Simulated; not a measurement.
**1T-PtSe2 bilayer (AA) in a perpendicular field**

Wanted: the out-of-plane response of the 1T-PtSe2 bilayer (AA). A positive field points along +c.

Method: plane-wave DFT, PBE-D3(BJ), built-in PAW.

## Step 1: Set-up

The cell holds 6 atoms: 4 Se and 2 Pt. Cell: a = 3.750 Å, b = 3.750 Å, c = 46.235 Å, α = 90.0°, β = 90.0°, γ = 120.0°. Regions: layer 1: 1T-PtSe2, 3 atoms (2 Se and 1 Pt); layer 2: 1T-PtSe2, 3 atoms (2 Se and 1 Pt). Vacuum lies along c.

## Step 2: Relaxing the slab

The starting cell is a guess, so the in-plane lattice and the atoms are relaxed first, with the slab cut off from its images along the normal.

input.yaml

```yaml
crystal:
  lattice:
    - [3.75, 0.0, 0.0]
    - [-1.875, 3.2475952642, 0.0]
    - [0.0, 0.0, 46.23543559]
  atoms:
    - { symbol: Se, position: [0.6666666667, 0.3333333333, 0.4174287482] }
    - { symbol: Pt, position: [0.0, 0.0, 0.4419523389] }
    - { symbol: Se, position: [0.3333333333, 0.6666666667, 0.4664759295] }
    - { symbol: Se, position: [0.6666666667, 0.3333333333, 0.5335240705] }
    - { symbol: Pt, position: [0.0, 0.0, 0.5580476611] }
    - { symbol: Se, position: [0.3333333333, 0.6666666667, 0.5825712518] }
  periodic: [true, true, false]
kpoints:
  mp_grid: { grid: [12, 12, 1] }
hamiltonian:
  xc: pbe
  dispersion: d3bj
scf:
  occupations: { method: fermi_dirac, width: 0.05 }
  convergence: { dr2_threshold: 1.0e-09 }
relax:
  f_tol: 0.004
  max_steps: 90
  cell: {}
output:
  write_potential: true
  write_density: true
  volumetric_format: npy
```

Started as:

```console
$ dft run input.yaml --threads 4 --pin off --max-ram 8192MiB --backend cpu --events-out ev --progress --plain --runs-dir out
```

Numbers of over 12 decimals in the logs are rounded to 6 here.

What it wrote:

```text
Warning: relax.cell: scf.convergence.dr2_threshold = 1e-9 eV is looser than the 1.92920717431e-10 eV advised for a relaxation that steers and ends on the stress (1e-10 eV for each atom of the cell: 6, times the square of relax.cell.stress_2d_tol = 0.05 N/m over 17.6 Å (the atoms' height at the walk's start and 5 Å past either face), 2.835e-2 GPa, over a crystal's default 0.05). What an SCF threshold leaves in a stress goes as its square root, and in the free energy as the threshold itself, and one threshold admits the most on a small cell: [figures from the program's tests cut] Set scf.convergence.dr2_threshold to 1.92920717431e-10 eV or tighter. [rest of the remark cut]
Engine: dft, x86_64-unknown-linux-gnu
Pseudopotentials: kind: paw
Pseudopotential: Se, paw, valence charge 16, recommended cutoff 420 eV (normal), Se.paw
Pseudopotential: Pt, paw, valence charge 18, recommended cutoff 420 eV (normal), Pt.paw
Functional definition: PBE
  parameter kappa = 0.804
  parameter beta = 0.066725
  exchange = pbe_x(kappa = kappa, mu = beta*pi^2/3)
  correlation = pbe_c(beta = beta)
Crystal: 6 atoms, lattice volume = 563.077 Å³
Basis set: ecut = 420 eV, 11087 PW (Γ), exchange–correlation on 54×54×640 points (8 copies of the dense FFT grid, shifted against one another)
Bands: 60, of which v1, the nominal top of the filled ones, is band 50 counted from 1 (49 counted from 0)
Symmetry: 12 space group operations
Space group: P-3m1 (ITA 164), of the structure as read, at distance tolerance 8.3e-5 Å
k-points: 19 of 144
Non-local potential: Se, projectors of the file, l = 0: 2, l = 1: 2, l = 2: 3, l = 3: 1
Non-local potential: Pt, projectors of the file, l = 0: 3, l = 1: 2, l = 2: 2, l = 3: 1
PAW form: soft (Blöchl's): semilocal exchange-correlation on the pseudo side does not see the compensation charge
PAW one-centre angular grid: Se, 590 points (default); XC on 64 Gauss nodes
PAW one-centre angular grid: Pt, 590 points (default); XC on 64 Gauss nodes
Initial density: superposition of atomic densities (neutral atoms: chi_scale 0, normalization atom), corrected by the library's trained network
Initial wavefunctions: pseudopotential atomic-orbital guess
Functional: x = pbe(κ = 0.804, μ = 0.219515), c = pbe(β = 0.066725)
SCF iter   1: F=—  HF=-46926.194299 eV  |F-HF|=—  |Δ(HF+E_count)|=         —  Δρ=1.65e-3  dr2=2.86e-2  ethr=1.77e-3  ⟨swp⟩=14.4  Hψ=6490  notcnv=0  defer=14
preconditioner: auto → Resta (q_TF=auto, 2.045 Å⁻¹)  ε∞=2.1  [insulator: Δε(μ)=0.683 eV  Ē_g=10.028 eV  σ=0.050 eV  W_gap=1.00  n_scr=84 (ndim 8)  ℏωp=10.4 eV  f_vac=0.760  D(μ)=0.01/eV (n_scr^D=0)  ε∞_Penn≈2.1  vacuum switching on, ρ_ref=7.3e-3 e/Å³]
SCF iter   2: F=—  HF=-46926.178197 eV  |F-HF|=—  |Δ(HF+E_count)|=   1.61e-2  Δρ=9.72e-4  dr2=2.32e-2  ethr=2.86e-5  ⟨swp⟩=4.0  Hψ=3014  notcnv=0  defer=71
SCF iter   3: F=—  HF=-46926.177025 eV  |F-HF|=—  |Δ(HF+E_count)|=   1.17e-3  Δρ=6.13e-4  dr2=1.07e-2  ethr=2.32e-5  ⟨swp⟩=3.0  Hψ=1715  notcnv=0  defer=71
SCF iter   4: F=—  HF=-46926.176271 eV  |F-HF|=—  |Δ(HF+E_count)|=   7.54e-4  Δρ=2.77e-4  dr2=1.46e-3  ethr=1.07e-5  ⟨swp⟩=2.1  Hψ=1409  notcnv=0  defer=71
SCF iter   5: F=—  HF=-46926.176266 eV  |F-HF|=—  |Δ(HF+E_count)|=   5.20e-6  Δρ=6.62e-5  dr2=6.57e-5  ethr=1.46e-6  ⟨swp⟩=2.8  Hψ=1637  notcnv=0  defer=71
SCF iter   6: F=—  HF=-46926.176298 eV  |F-HF|=—  |Δ(HF+E_count)|=   3.25e-5  Δρ=2.44e-5  dr2=3.01e-6  ethr=6.57e-8  ⟨swp⟩=3.2  Hψ=1911  notcnv=0  defer=71
SCF iter   7: F=—  HF=-46926.176428 eV  |F-HF|=—  |Δ(HF+E_count)|=   1.30e-4  Δρ=9.64e-6  dr2=5.83e-7  ethr=3.01e-9  ⟨swp⟩=3.9  Hψ=2837  notcnv=0  defer=72
SCF iter   8: F=—  HF=-46926.176428 eV  |F-HF|=—  |Δ(HF+E_count)|=   3.70e-7  Δρ=2.30e-6  dr2=3.12e-8  ethr=5.83e-10  ⟨swp⟩=3.0  Hψ=1787  notcnv=0  defer=72
SCF iter   9: F=—  HF=-46926.176428 eV  |F-HF|=—  |Δ(HF+E_count)|=   2.68e-8  Δρ=5.00e-7  dr2=2.01e-9  ethr=3.12e-11  ⟨swp⟩=3.5  Hψ=2409  notcnv=0  defer=72
SCF iter  10: F=-46926.176428 eV  HF=-46926.176428 eV  |F-HF|=1.60e-9  |Δ(HF+E_count)|=   4.89e-9  Δρ=1.42e-7  dr2=8.51e-11  ethr=1.00e-12  ⟨swp⟩=12.3  Hψ=8335  notcnv=0
SCF 1 converged in 10 iterations: F = -46926.176428 eV  dr2 = 8.51e-11
  greatest PAW one-centre occupation: 1.000 electrons in one spin orbital (limit 2), on the Pt atom at site 4 (counted from 0), in its partial waves of l = 0
relax step   1: F+E_penalty+E_count = -46926.17642798 eV  Δ(F+E_penalty+E_count) = +0.000e0 eV  max|allowed force component| = 2.160e0 eV/Å  Δτ_max = 0.0000 Å  P = +10.863 N/m  Ω = 563.077 Å³  fix = [c, alpha, beta]  reactions: c +0.000 N/m  (10 SCF iters, accepted)
Crystal: 6 atoms, lattice volume = 566.117 Å³
Basis set: ecut = 420 eV, 11111 PW (Γ), exchange–correlation on 54×54×640 points (8 copies of the dense FFT grid, shifted against one another)
Initial density: handed on by an earlier stage of this run
Initial wavefunctions: those handed on with the density
iter 1 solved again at ethr=1.22e-4 eV; its pass at ethr=3.10e-3 eV (dr2=1.22e-1 eV) is discarded
SCF iter   1: F=—  HF=-46926.886664 eV  |F-HF|=—  |Δ(HF+E_count)|=         —  Δρ=6.07e-3  dr2=1.23e-1  ethr=1.22e-4  ⟨swp⟩=4.1  Hψ=6272  notcnv=0
preconditioner: auto → LDOS  [insulator: Δε(μ)=0.378 eV  Ē_g=9.422 eV  σ=0.050 eV  W_gap=0.96  n_scr=84 (ndim 8)  ℏωp=10.4 eV  f_vac=0.753  D(μ)=0.10/eV (n_scr^D=2)  ε∞_Penn≈2.2  β→1.0]
SCF iter   2: F=—  HF=-46926.917791 eV  |F-HF|=—  |Δ(HF+E_count)|=   3.11e-2  Δρ=3.98e-3  dr2=2.61e-1  ethr=1.22e-4  ⟨swp⟩=5.1  Hψ=2821  notcnv=0  defer=1
preconditioner: auto → Resta (q_TF=auto, 2.044 Å⁻¹)  ε∞=2.2  [insulator: Δε(μ)=0.534 eV  Ē_g=9.337 eV  σ=0.050 eV  W_gap=0.99  n_scr=84 (ndim 8)  ℏωp=10.4 eV  f_vac=0.754  D(μ)=0.02/eV (n_scr^D=0)  ε∞_Penn≈2.2  vacuum switching on, ρ_ref=6.3e-3 e/Å³  β→0.5]
SCF iter   3: F=—  HF=-46926.871072 eV  |F-HF|=—  |Δ(HF+E_count)|=   4.67e-2  Δρ=1.72e-3  dr2=3.53e-2  ethr=1.22e-4  ⟨swp⟩=4.7  Hψ=2672  notcnv=0  defer=49
SCF iter   4: F=—  HF=-46926.869298 eV  |F-HF|=—  |Δ(HF+E_count)|=   1.77e-3  Δρ=8.05e-4  dr2=1.57e-2  ethr=3.53e-5  ⟨swp⟩=2.6  Hψ=1533  notcnv=0  defer=55
SCF iter   5: F=—  HF=-46926.868147 eV  |F-HF|=—  |Δ(HF+E_count)|=   1.15e-3  Δρ=3.08e-4  dr2=3.02e-4  ethr=1.57e-5  ⟨swp⟩=2.0  Hψ=1338  notcnv=0  defer=55
SCF iter   6: F=—  HF=-46926.868250 eV  |F-HF|=—  |Δ(HF+E_count)|=   1.03e-4  Δρ=1.17e-4  dr2=5.13e-5  ethr=3.02e-7  ⟨swp⟩=3.3  Hψ=1988  notcnv=0  defer=55
SCF iter   7: F=—  HF=-46926.868323 eV  |F-HF|=—  |Δ(HF+E_count)|=   7.24e-5  Δρ=4.01e-5  dr2=1.02e-5  ethr=5.13e-8  ⟨swp⟩=3.1  Hψ=1914  notcnv=0  defer=55
[...]
SCF iter   8: F=—  HF=-46926.923618 eV  |F-HF|=—  |Δ(HF+E_count)|=   3.32e-5  Δρ=8.89e-6  dr2=2.43e-7  ethr=9.43e-9  ⟨swp⟩=3.4  Hψ=1950  notcnv=0  defer=55
SCF iter   9: F=—  HF=-46926.923732 eV  |F-HF|=—  |Δ(HF+E_count)|=   1.14e-4  Δρ=2.38e-6  dr2=1.68e-8  ethr=2.43e-10  ⟨swp⟩=4.0  Hψ=2629  notcnv=0  defer=55
SCF iter  10: F=—  HF=-46926.923732 eV  |F-HF|=—  |Δ(HF+E_count)|=   3.19e-8  Δρ=5.31e-7  dr2=1.13e-9  ethr=1.68e-11  ⟨swp⟩=3.2  Hψ=1978  notcnv=0  defer=55
SCF iter  11: F=-46926.923732 eV  HF=-46926.923732 eV  |F-HF|=1.75e-10  |Δ(HF+E_count)|=   2.30e-9  Δρ=1.03e-7  dr2=7.32e-11  ethr=1.00e-12  ⟨swp⟩=11.5  Hψ=7976  notcnv=0
SCF 3 converged in 11 iterations: F = -46926.923732 eV  dr2 = 7.32e-11
relax step   3: F+E_penalty+E_count = -46926.92373175 eV  Δ(F+E_penalty+E_count) = -5.529e-2 eV  max|allowed force component| = 1.899e-1 eV/Å  Δτ_max = 0.1948 Å  P = +0.030 N/m  Ω = 556.236 Å³  energy of the carried Pulay correction = +3.368e-4 eV  fix = [c, alpha, beta]  reactions: c +0.000 N/m  (11 SCF iters, accepted)
[...]
relax step   4: F+E_penalty+E_count = -46926.92712343 eV  Δ(F+E_penalty+E_count) = -3.392e-3 eV  max|allowed force component| = 4.769e-2 eV/Å  Δτ_max = 0.0376 Å  P = -0.024 N/m  Ω = 558.305 Å³  energy of the carried Pulay correction = +2.345e-4 eV  fix = [c, alpha, beta]  reactions: c -0.000 N/m  (9 SCF iters, accepted)
[...]
relax step   5: F+E_penalty+E_count = -46926.92764267 eV  Δ(F+E_penalty+E_count) = -5.192e-4 eV  max|allowed force component| = 1.486e-2 eV/Å  Δτ_max = 0.0209 Å  P = +0.083 N/m  Ω = 558.496 Å³  energy of the carried Pulay correction = +2.251e-4 eV  fix = [c, alpha, beta]  reactions: c +0.000 N/m  (9 SCF iters, accepted)
[...]
relax step   6: F+E_penalty+E_count = -46926.92766410 eV  Δ(F+E_penalty+E_count) = -2.143e-5 eV  max|allowed force component| = 1.957e-3 eV/Å  Δτ_max = 0.0014 Å  P = +0.008 N/m  Ω = 558.594 Å³  energy of the carried Pulay correction = +2.202e-4 eV  fix = [c, alpha, beta]  reactions: c +0.000 N/m  (7 SCF iters, accepted)
Basis set: ecut = 420 eV, 10955 PW (Γ), exchange–correlation on 50×50×640 points (8 copies of the dense FFT grid, shifted against one another)
Initial wavefunctions: pseudopotential atomic-orbital guess (no wavefunctions were taken with the density)
iter 1 solved again at ethr=9.03e-7 eV; its pass at ethr=3.10e-3 eV (dr2=9.03e-4 eV) is discarded
SCF iter   1: F=—  HF=-46926.927380 eV  |F-HF|=—  |Δ(HF+E_count)|=         —  Δρ=6.92e-6  dr2=5.00e-8  ethr=9.03e-7  ⟨swp⟩=6.2  Hψ=10780  notcnv=0
eigensolver tolerance schedule: the retry pair's looser diagonalisation over-reported the residual by 18056.49 of it (diagonalisation noise at an unbounded share of the residual, at the tolerance the schedule requests for it); recorded, not acted on — ethr = c·dr2/N_el stays at c = 1.0e-1
preconditioner: auto → LDOS  [insulator: Δε(μ)=0.255 eV  Ē_g=9.587 eV  σ=0.050 eV  W_gap=0.85  n_scr=84 (ndim 8)  ℏωp=10.4 eV  f_vac=0.762  D(μ)=0.30/eV (n_scr^D=4)  ε∞_Penn≈2.2  β→1.0]
SCF iter   2: F=—  HF=-46926.927462 eV  |F-HF|=—  |Δ(HF+E_count)|=   8.14e-5  Δρ=4.28e-6  dr2=1.39e-7  ethr=5.00e-11  ⟨swp⟩=5.9  Hψ=4388  notcnv=0
SCF iter   3: F=—  HF=-46926.927462 eV  |F-HF|=—  |Δ(HF+E_count)|=   1.19e-8  Δρ=3.74e-6  dr2=1.51e-7  ethr=5.00e-11  ⟨swp⟩=3.0  Hψ=2449  notcnv=0
SCF iter   4: F=—  HF=-46926.927462 eV  |F-HF|=—  |Δ(HF+E_count)|=   1.45e-8  Δρ=1.35e-6  dr2=1.63e-8  ethr=5.00e-11  ⟨swp⟩=3.0  Hψ=1809  notcnv=0
SCF iter   5: F=—  HF=-46926.927462 eV  |F-HF|=—  |Δ(HF+E_count)|=   1.50e-9  Δρ=4.45e-7  dr2=6.00e-9  ethr=1.63e-11  ⟨swp⟩=2.4  Hψ=1553  notcnv=0
SCF iter   6: F=-46926.927462 eV  HF=-46926.927462 eV  |F-HF|=2.47e-10  |Δ(HF+E_count)|=    0.00e0  Δρ=1.73e-7  dr2=3.81e-10  ethr=1.00e-12  ⟨swp⟩=15.7  Hψ=9068  notcnv=0
SCF 7 converged in 6 iterations: F = -46926.927462 eV  dr2 = 3.81e-10
relax step   7: F+E_penalty+E_count = -46926.92746173 eV  Δ(F+E_penalty+E_count) = +2.024e-4 eV  max|allowed force component| = 1.958e-3 eV/Å  Δτ_max = 0.0000 Å  P = +0.005 N/m  Ω = 558.594 Å³  fix = [c, alpha, beta]  reactions: c +0.000 N/m  stress off target by 5.11e-3 N/m on what of the cell is left free  SCF on the basis re-selected at this cell (its energy is not comparable with the rows above)  (6 SCF iters)
basis re-selected at this cell: Δ(F+E_penalty+E_count) = +2.024e-4 eV, ΔP = -0.003 N/m vs the last step (what re-selecting the basis moved, of the pressure what is left beyond the Pulay correction that the steps carried, after the strain that the cell walked since its last selection, with what the two solves' SCF thresholds leave and, on support functions, any second-order correction that the steps lacked; it is no measure of the basis error at this ecutwfc). The dense FFT grid was sized anew with the basis: this SCF ran on 25×25×320 points, the steps before it on 27×27×320, so part of this shift can come from that change (see relax.cell in the input reference). [rest of the remark cut]
SCF converged after 6 iterations
Free energy (F): -46926.927462 eV
Harris-Foulkes:  -46926.927462 eV  (|F-HF|=2.47e-10)
Internal energy: -46926.924120 eV  (E = F + TS)
E sigma→0 (E₀):  -46926.925791 eV
Entropy (-TS):   -0.003342 eV (-0.557 meV/atom)
Fermi energy:    -4.691120 eV
--- Per-component energies (eV) ---
  E_band       = -3704.245258
  E_kinetic    = 1747.784480
  E_local      = -643866.560920  (includes V_loc(G=0)·N_el)
  E_nonlocal   = -1981.166022
  E_hartree    = 320550.412179
  E_xc         = -940.439518
  E_vxc        = -998.522711  (∫ρ·V_xc dr)
  E_paw        = -26555.764092  (= ΣΔE_a)
  E_vpaw       = 293.400586  (= ΣTr[D̂ρ^β])
  E_aug_tail   = -0.001979  (compensation charges beyond the density's cutoff)
  E_ewald      = 304121.120706
  E_disp       = -2.308953  (pairwise vdW)
  E_smearing   = -0.003342  (= −TS)
  E_closure    = -0.000000  (closes the sum)
  Σ components = -46926.927462   (vs F -46926.927462, Δ=0.00e0)
--- Forces (eV/Å), atoms counted from 1 ---
  atom   1  Se     0.00000000     0.00000000    -0.00123642
  atom   2  Pt    -0.00000000    -0.00000000     0.00195804
  atom   3  Se    -0.00000000    -0.00000000    -0.00101244
  atom   4  Se    -0.00000000     0.00000000     0.00101244
  atom   5  Pt    -0.00000000     0.00000000    -0.00195804
  atom   6  Se     0.00000000    -0.00000000     0.00123642
  max |Σ_I F_I| component: 2.31e-18 eV/Å
--- 2D stress c σ (N/m, compression-positive) ---
        0.005112      -0.000000       0.000000
       -0.000000       0.005112       0.000000
        0.000000       0.000000       0.000000
  P = ½ c Tr σ = 0.0051 N/m
--- Band table (eV; the first three rows and the last of 19) ---
  k-point 0: bands = [... 46 lower, -6.0330, -5.7148, -5.7148, -5.0683, -3.1250, -3.1250, -2.5951, -2.5951, ... 6 higher]
  k-point 1: bands = [... 46 lower, -6.0312, -5.8153, -5.7045, -4.8170, -3.5325, -3.2539, -3.0780, -2.6760, ... 6 higher]
  k-point 2: bands = [... 46 lower, -6.1120, -5.8882, -5.7536, -5.1608, -3.9760, -3.6321, -3.4796, -2.8325, ... 6 higher]
  k-point 18: bands = [... 46 lower, -6.9930, -6.9930, -6.5495, -6.5495, -4.3654, -4.3654, -3.2116, -3.2116, ... 6 higher]
  the weakly bound empty levels are not read free of the cell's end (no_gap_told)
--- Relaxed structure (6 steps of the walk, 6 accepted, 1 SCFs on fresh bases) ---
  F+E_penalty+E_count = -46926.92746173 eV   max|allowed force component| = 1.958e-3 eV/Å   (the final SCF, on the basis selected at the relaxed cell)
  cell:  # Å, volume = 558.5942 Å³
    - [3.735041, 0, 0]
    - [-1.867521, 3.234641, 0]
    - [0, 0, 46.23543559]
  atoms:
    - { symbol: Se, position: [0.666667, 0.333333, 0.418014] }
    - { symbol: Pt, position: [2.115336266366594e-18, 0, 0.446588] }
    - { symbol: Se, position: [0.333333, 0.666667, 0.474457] }
    - { symbol: Se, position: [0.666667, 0.333333, 0.525543] }
    - { symbol: Pt, position: [-2.1153362663666215e-18, 0, 0.553412] }
    - { symbol: Se, position: [0.333333, 0.666667, 0.581986] }
```

Elapsed: 2.6 min, on 4 threads of Intel Xeon at 2.50GHz (Skylake/Cascade Lake), shared host; peak memory 1.4 GiB.

Relaxation path:

```
step  energy less that of the first step (eV)  largest force component (eV/Å)  volume (Å³)
   1                                   0.0000                          2.1601       563.08
   2                                  -0.6920                          0.2299       566.12
   3                                  -0.7473                          0.1899       556.24
   4                                  -0.7507                          0.0477       558.30
   5                                  -0.7512                          0.0149       558.50
   6                                  -0.7512                          0.0020       558.59
  7*                                  -0.7510                          0.0020       558.59
```

Relaxation steps marked * repeat the geometry before them on a plane-wave basis chosen anew for their cell, so energy and pressure can jump there.

Forces are held to the 12 operations that the run works with; a distortion that breaks them can't arise in this run.

```
cell as run  before  after  change
      a (Å)   3.750  3.735  -0.4 %
      b (Å)   3.750  3.735  -0.4 %
```

The atoms that moved most (Å, along periodic axes as changes of fractional coordinates times the final cell, across vacuum about the mean position):

```
atom     dx     dy      dz  length
 Se3  0.000  0.000   0.369   0.369
 Se4  0.000  0.000  -0.369   0.369
 Pt5  0.000  0.000  -0.214   0.214
 Pt2  0.000  0.000   0.214   0.214
 Se6  0.000  0.000  -0.027   0.027
 Se1  0.000  0.000   0.027   0.027
```

The relaxed structure:

```xyz
6
Lattice="3.7350 0.0000 0.0000 -1.8675 3.2346 0.0000 0.0000 0.0000 46.2354" Properties=species:S:1:pos:R:3
Se    1.8675    1.0782   19.3271
Pt    0.0000    0.0000   20.6482
Se    0.0000    2.1564   21.9367
Se    1.8675    1.0782   24.2987
Pt    0.0000    0.0000   25.5872
Se    0.0000    2.1564   26.9084
```

This step gave:

- energy at zero smearing: -46926.9258 eV

The lattice constant a goes from 3.750 to 3.735 Å.

[end of part 1 of 3]

[Logs are printed without paths, hosts, clocks, repeated set-up lines and the standing remarks that a program may print on its own settings, such as how far it seeks lower states.]

[Hosts, paths, dates, database ids (printed as entryN), source tags and the programs' standing remarks are cut or masked in the printed files.]

[Maps of the electrostatic potential energy from the program leave out the sawtooth potential of an applied field or a dipole correction, so their vacuum need not be flat; planar profiles and work functions include it.]
